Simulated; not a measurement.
Computed results, one entry a study.

## GeSe2 (model cell, started as fluorite): phonons and vibrational spectra

It takes space group Fm-3m (No. 225, cubic). Conventional cell: a = 6.599 Å, b = 6.599 Å, c = 6.599 Å, α = 90.00°, β = 90.00°, γ = 90.00°. Nearest to Ge lie 8 Se at 2.86 Å. Nearest to Se lie 4 Ge at 2.86 Å. Farther neighbours and most contacts between anions are not listed.

```xyz
3
Lattice="0.0000 3.2996 3.2996 3.2996 0.0000 3.2996 3.2996 3.2996 0.0000" Properties=species:S:1:pos:R:3 pbc="T T T"
Ge    0.0000    0.0000    0.0000
Se    1.6498    1.6498    1.6498
Se    4.9495    4.9495    4.9495
```

```yaml
method: DFT PBE, scalar-relativistic, plane waves, PAW; PAW set soft_1
program: unnamed code
settings_of_one_run: cutoff 420 eV, 12×12×12 k-mesh, 4×4×4 q-mesh, Methfessel-Paxton occupations, smearing width 0.2 eV, PAW set soft 1
cost: 2 runs, 17 min in all on 4 threads of Arm Neoverse V2, shared host (the runs of this entry)
notes: The structure was built from a prototype and need not be the compound’s stable phase. The program’s warnings: phonon interpolation lacks quadrupole term and vibrations at or below zero. With no gap, or one that is small against the smearing, the frequencies hang on the k mesh and the smearing, most of all near Kohn anomalies. The starting cell was built on a prototype and not taken from a measurement, so the phase need not exist. These are harmonic frequencies at zero temperature: anharmonic shifts, linewidths and thermal expansion are left out.
space_group_within_0p01_a: Fm-3m
volume_per_atom: 24.0 Å³
electronic_character: no gap on this mesh
highest_optical_mode_at_the_zone_centre_no_lo_to_term: 88.3 cm⁻¹
lowest_optical_zone_centre_mode: 68.6 cm⁻¹
lowest_mode_on_the_q_mesh_acoustic_modes_at_gamma_apart: -121 cm⁻¹
highest_frequency_on_the_path_or_at_a_solved_wavevector: 104 cm⁻¹
imaginary_modes_on_the_4x4x4_q_mesh: yes
```

Modes are clearly imaginary (beyond 10i cm⁻¹) at 7 of the 8 irreducible wavevectors, most at q = (0, -0.5, -0.5) (121.1i cm⁻¹), so this structure is not a minimum of the energy. The optical modes at Γ span 69 to 88 cm⁻¹.

[Logs are printed without paths, hosts, clocks, repeated set-up lines and the standing remarks that a program may print on its own settings, such as how far it seeks lower states.]

[Hosts, paths, dates, database ids (printed as entryN), source tags and the programs' standing remarks are cut or masked in the printed files.]
